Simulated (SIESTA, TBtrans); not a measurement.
# Transport through 21 atomic layers of GaAs(001), As-terminated, between Pd(100) leads (relaxed at zero bias, lead layers held), part 3 of 3

Aim: how much does the transmission of 21 atomic layers of GaAs(001), As-terminated, between Pd(100) leads (relaxed at zero bias, lead layers held) hang on the level of theory, and what does each level cost? The current runs along the third cell vector; the first and last atoms are layers of the leads.

SIESTA 5.4.2 and TBtrans 5.4.2; PBE, numerical atomic orbitals (DZP), PseudoDojo norm-conserving files converted to PSML; other levels are named step by step (the session's first sound run).

So far, conductance (G₀): step 5 (transmission at zero bias, case PBE, DZP, periodic) 0.00629. Also open channels of the lead: step 5 3.51.

In doubt: a PseudoDojo file used here is known to give poor structures and forces (steps 6, 7), which bears on pressures, cells, forces and phonons.

## 6. The junction at zero bias, case basis SZP

This step: PBE, numerical atomic orbitals (SZP), PseudoDojo norm-conserving files converted to PSML; periodic run of the junction (SIESTA 5.4.2).

Changed here: basis SZP. A smaller basis is cheaper as a rule and a larger one more complete; the conductance shows what that is worth. The electrode was run again at this level first.

DEV.fdf

```
SystemLabel DEV
NumberOfAtoms 47
NumberOfSpecies 3
%block ChemicalSpeciesLabel
  1 46 Pd
  2 33 As
  3 31 Ga
%endblock ChemicalSpeciesLabel
LatticeConstant 1.0 Ang
%block LatticeVectors
  3.940000 0.000000 0.000000
  0.000000 3.940000 0.000000
  0.000000 0.000000 56.765738
%endblock LatticeVectors
AtomicCoordinatesFormat Ang
%block AtomicCoordinatesAndAtomicSpecies
  0.000000 0.000000 0.985000 1
  1.970000 1.970000 0.985000 1
  1.970000 0.000000 2.955000 1
  0.000000 1.970000 2.955000 1
  0.000000 0.000000 4.925000 1
  1.970000 1.970000 4.925000 1
  1.970000 0.000000 6.895000 1
  0.000000 1.970000 6.895000 1
  -0.000000 0.000000 8.896753 1
  1.970000 1.970000 8.860155 1
  1.970000 0.000000 10.811576 1
  -0.000000 1.970000 10.937713 1
  0.000000 -0.000000 12.461007 2
  1.970000 -0.000000 14.132639 3
  1.970000 1.970000 15.593134 2
  0.000000 1.970000 17.076724 3
  0.000000 0.000000 18.533410 2
  1.970000 0.000000 20.014686 3
  1.970000 1.970000 21.486361 2
  0.000000 1.970000 22.968205 3
  0.000000 -0.000000 24.445376 2
  1.970000 0.000000 25.921609 3
  1.970000 1.970000 27.396871 2
  0.000000 1.970000 28.873481 3
  -0.000000 -0.000000 30.350830 2
  1.970000 0.000000 31.828564 3
  1.970000 1.970000 33.311312 2
  -0.000000 1.970000 34.781287 3
  0.000000 0.000000 36.260464 2
  1.970000 0.000000 37.717843 3
  1.970000 1.970000 39.201015 2
  -0.000000 1.970000 40.662991 3
  -0.000000 0.000000 42.334925 2
  1.970000 0.000000 43.858259 1
  0.000000 1.970000 43.984972 1
  0.000000 0.000000 45.900433 1
  1.970000 1.970000 45.937253 1
  1.970000 -0.000000 47.910929 1
  0.000000 1.970000 47.896348 1
  0.000000 0.000000 49.870738 1
  1.970000 1.970000 49.870738 1
  1.970000 0.000000 51.840738 1
  0.000000 1.970000 51.840738 1
  0.000000 0.000000 53.810738 1
  1.970000 1.970000 53.810738 1
  1.970000 0.000000 55.780738 1
  0.000000 1.970000 55.780738 1
%endblock AtomicCoordinatesAndAtomicSpecies
XC.Functional GGA
XC.Authors PBE
PAO.BasisSize SZP
PAO.EnergyShift 0.01 Ry
PAO.SplitNorm 0.15
Mesh.Cutoff 300 Ry
ElectronicTemperature 300 K
Spin non-polarized
MaxSCFIterations 200
SCF.MustConverge true
SCF.DM.Tolerance 0.0001
SCF.H.Tolerance 0.001 eV
SCF.Mixer.Method Pulay
SCF.Mixer.Weight 0.05
SCF.Mixer.History 10
WriteMullikenPop 1
%block kgrid.MonkhorstPack
  6 0 0 0.0
  0 6 0 0.0
  0 0 2 0.0
%endblock kgrid.MonkhorstPack
%block TS.Elecs
  Left
  Right
%endblock TS.Elecs
%block TS.Elec.Left
  HS ELEC.TSHS
  DM-init bulk
  chemical-potential Left
  semi-inf-direction -A3
  electrode-position 1
  bulk true
  Eta 0.0001 eV
  Out-of-core true
  tbt.Out-of-core false
%endblock TS.Elec.Left
%block TS.Elec.Right
  HS ELEC.TSHS
  DM-init bulk
  chemical-potential Right
  semi-inf-direction +A3
  electrode-position end -1
  bulk true
  Eta 0.0001 eV
  Out-of-core true
  tbt.Out-of-core false
%endblock TS.Elec.Right
%block TS.ChemPots
  Left
  Right
%endblock TS.ChemPots
%block TS.ChemPot.Left
  mu V/2
  contour.eq
    begin
      C-Left
      T-Left
    end
%endblock TS.ChemPot.Left
%block TS.Contour.C-Left
  part circle
  from -110.0 eV + V/2 to -10 kT + V/2
  points 40
  method g-legendre
%endblock TS.Contour.C-Left
%block TS.Contour.T-Left
  part tail
  from prev to inf
  points 10
  method g-fermi
%endblock TS.Contour.T-Left
%block TS.ChemPot.Right
  mu -V/2
  contour.eq
    begin
      C-Right
      T-Right
    end
%endblock TS.ChemPot.Right
%block TS.Contour.C-Right
  part circle
  from -110.0 eV - V/2 to -10 kT - V/2
  points 40
  method g-legendre
%endblock TS.Contour.C-Right
%block TS.Contour.T-Right
  part tail
  from prev to inf
  points 10
  method g-fermi
%endblock TS.Contour.T-Right
TS.Elecs.Neglect.Principal true
TS.Contours.Eq.Pole 2.5 eV
%block TS.Contours.nEq
  neq
%endblock TS.Contours.nEq
%block TS.Contour.nEq.neq
  part line
  from -|V|/2 - 5 kT to |V|/2 + 5 kT
  delta 0.02 eV
  method mid-rule
%endblock TS.Contour.nEq.neq
Diag.ParallelOverK true
SaveElectrostaticPotential true
DM.UseSaveDM true
SolutionMethod diagon
TS.HS.Save true
```

Started as:

```
> OMP_NUM_THREADS=1 mpirun -n 4 siesta DEV.fdf > szp.scf0.out
```

Output:

```text
[...]
initatomlists: Number of atoms, orbitals, and projectors:     47   632   846
siesta: k-grid: Number of k-points = 46
Attempting to read DM from file... Failed...
InitMesh: MESH = 48 x 48 x 600 = 1382400
[...]
iscf     Eharris(eV)        E_KS(eV)     FreeEng(eV)     dDmax    Ef(eV) dHmax(eV)
[...]
scf:   47  -148359.877209  -148359.877209  -148360.051588  0.000001 -4.707382  0.001760
   scf:   48  -148359.877209  -148359.877209  -148360.051588  0.000010 -4.707393  0.002602
   scf:   49  -148359.877205  -148359.877207  -148360.051588  0.000023 -4.707350  0.001207
   scf:   50  -148359.877208  -148359.877207  -148360.051588  0.000006 -4.707357  0.000241
[...]
SCF Convergence by DM+H criterion
max |DM_out - DM_in|         :     0.0000060701
max |H_out - H_in|      (eV) :     0.0002414554
SCF cycle converged after 50 iterations
siesta:         Total = -148359.877207
siesta:         Fermi =      -4.707357
Job completed
```

Elapsed: 14 min, on 4 MPI ranks of Arm Neoverse V1, shared host; peak memory 1.8 GiB.

Numbers from this step:

```
free energy  : -148360.0516 eV
Fermi energy : -4.707 eV
orbitals     : 632
lead step    : 0.01744 eV
```

Counted from each run's Fermi level, the end layer's on-site energies lie 0.017 eV from those of the bulk electrode, a small step on average. The largest force on an atom between the electrode layers is 0.52 eV/Å.

## 7. T(E) at 0 V, case basis SZP

This step: PBE, numerical atomic orbitals (SZP), PseudoDojo norm-conserving files converted to PSML; Hamiltonian of the periodic cell between leads' self-energies (TBtrans 5.4.2).

TBT.fdf

```
TS.Voltage 0 eV
TBT.HS DEV.TSHS
%block TBT.k
  8 0 0 0.0
  0 8 0 0.0
  0 0 1 0.0
%endblock TBT.k
%block TBT.Contour.line
  from -1.02 eV to 1.02 eV
  delta 0.04 eV
  method mid-rule
%endblock TBT.Contour.line
TBT.T.Bulk true
TBT.DOS.Gf true
TBT.T.Eig 3
TBT.Elecs.Eta 0.0001 eV
%include DEV.fdf
```

Started as:

```
> OMP_NUM_THREADS=1 mpirun -n 4 tbtrans TBT.fdf > szp.tbt0.out
```

Output:

```text
[set-up: chosen lines alone; mixer, timer, moment and ruler lines and repeats of a warning are left out throughout]
                           *  WELCOME TO TBtrans  *
reinit: Reading from file TBT.fdf
reinit: System Label: DEV
tbt: Number of transport k-points = 34
tbt: Electronic temperature (reference)             =  300.0000 K
tbt: No applied bias
tbt:           >> Electrodes <<
tbt: >> Left
tbt:   Chemical shift                               =    0.000000 eV
tbt:   Electronic temperature                       =  300.000000 K
[...]
tbt:   Electronic temperature                       =  300.000000 K
tbt:   Electrode self-energy imaginary Eta          =  0.1000E-03 eV
ts:              >> TBtrans contour <<
 Left principal cell is perfect!
 Right principal cell is perfect!
Region (31): [A]-device
  [ 9 -- 39 ]
  [ 1 -- 8 ]
  [ 9 -- 14 ]
  [ 40 -- 47 ]
  [ 33 -- 39 ]
Region (5): [TRI] device region
tbt: [memory] sum of electrode and sparse: 13.511 MB
tbt: Estimated file size of DEV.TBT.nc: 4.228 MB
[...]
Currents (ensure entire Fermi function window):
Left -> Right, V [V] / I [A]:  0.00000     V /  0.00000     A
Left -> Right, V [V] / P [W]:  0.00000     V /  0.00000     W
```

Wall time 64 s (4 MPI ranks); peak memory 0.24 GiB.

This step gave:

* transmission at the Fermi level: 0.005342
* conductance: 0.005544 G₀
* conductance per area: 2.77e12 S/m²

One spin. Transmission against energy, zero at the Fermi level:

energy (eV), transmission and a bar:
```
   -1.000      0.142 #########################
   -0.920      0.046 ########
   -0.880      0.031 #####
   -0.800      0.083 ##############
   -0.720      0.019 ###
   -0.640      0.013 ##
   -0.600      0.011 #
   -0.520      0.012 #
   -0.480      0.024 ####
   -0.440      0.015 ##
   -0.360      0.007 
   -0.320      0.006 
   -0.240      0.006 
   -0.160      0.006 
   -0.120      0.006 
   -0.040      0.006 
    0.000      0.005 
    0.040      0.005 
    0.120      0.004 
    0.160      0.004 
    0.240      0.005 
    0.320      0.006 
    0.360      0.006 
    0.440      0.008 #
    0.520      0.012 #
    0.600      0.018 ###
    0.640      0.023 ###
    0.720      0.038 ######
    0.800      0.068 ############
    0.880      0.113 ####################
    0.920      0.139 #########################
    1.000      0.168 ##############################
```

The conductance is 0.00554 G0, 12 % under that of the case PBE, DZP, periodic. At the Fermi level one eigenchannel carries it, with T = 0.0053 (means over the transverse mesh). A single transverse k-point gives 85 % of T at the Fermi level, so the value hangs on the mesh. Per area that is a resistance of 0.361 Ω µm².

## 8. Levels compared

This step: transmission of one junction over levels of basis, functional and code, with cost (SIESTA post-processed).

The levels are set side by side. They share one geometry, unless a row names other leads, so they differ by the settings that each row names.

Times from shared hosts. Ladder, by row:

```tsv
level	program	T at E_F, sum over listed spins	conductance (G0)	r.m.s. of T(E) from the first row	core-minutes, all zero-bias steps
PBE, DZP, periodic	TBtrans	0.006082	0.00629	0	110.6
basis SZP	TBtrans	0.005342	0.005544	0.01156	62.14
```

1e-10 stands for smaller values and for energies where a level's lead has no channel. Table of transmission by energy, zero at the Fermi level:

```tsv
energy (eV)	PBE, DZP, periodic	basis SZP
-1.000	0.155	0.142
-0.920	0.0469	0.0459
-0.880	0.0334	0.0314
-0.800	0.0949	0.0827
-0.720	0.0198	0.0192
-0.640	0.0127	0.0128
-0.600	0.0117	0.0107
-0.520	0.0157	0.0124
-0.480	0.0289	0.0244
-0.440	0.0100	0.0145
-0.360	0.00742	0.00667
-0.320	0.00720	0.00644
-0.240	0.00701	0.00626
-0.160	0.00705	0.00634
-0.120	0.00708	0.00641
-0.040	0.00707	0.00645
0.000	0.00608	0.00534
0.040	0.00590	0.00503
0.120	0.00520	0.00432
0.160	0.00537	0.00430
0.240	0.00623	0.00469
0.320	0.00788	0.00557
0.360	0.00912	0.00627
0.440	0.0128	0.00837
0.520	0.0189	0.0120
0.600	0.0291	0.0181
0.640	0.0371	0.0226
0.720	0.0618	0.0382
0.800	0.0985	0.0679
0.880	0.146	0.113
0.920	0.162	0.139
1.000	0.179	0.168
```

## 9. Summary of results

```yaml
conductance_pbe_dzp_periodic: 0.00629 G₀
conductance_basis_szp: 0.00554 G₀
largest_force_component_left_on_a_free_atom_in_the_relaxation_shown_at_its_settings: 0.0800 eV/Å
```

What this shows: The conductance is 0.00629 G0 by PBE, DZP, periodic and spans 0.00554 (basis SZP) to 0.00629 G0 (PBE, DZP, periodic) over the 2 levels of the ladder counted here; side tests aren't counted. So the choice hardly matters here. In the case PBE, DZP, periodic the junction passes 0.18 % of what the lead's channels allow. Among rungs that give a conductance the cost spans 62 to 111 core-minutes on shared hosts, where costs within about 30 % count as alike and the number of cycles enters too; no other level comes within 10 % of the conductance by PBE, DZP, periodic. In the case basis SZP T(E) doesn't run one way near the Fermi level; it lies from 0.0046 to 0.0065 within 0.08 eV. The transverse mesh and the energy step were not refined, so the conductance is not shown to be converged. The barrier is strained to the lead's lattice, with one termination and registry; semilocal functionals give it too small a gap. Of the session's 8 records, 1 is not shown: repeated electrode runs and relaxations, cycles of the same form as earlier ones, some side tests of settings, or summaries that rest on unsound runs.

[Logs are printed without paths, hosts, clocks, repeated set-up lines and the standing remarks that a program may print on its own settings, such as how far it seeks lower states.]

[Hosts, paths, dates, database ids (printed as entryN), source tags and the programs' standing remarks are cut or masked in the printed files.]

[The hand estimate by Mott's formula is printed only where it lies within 25 % of the full integral.]
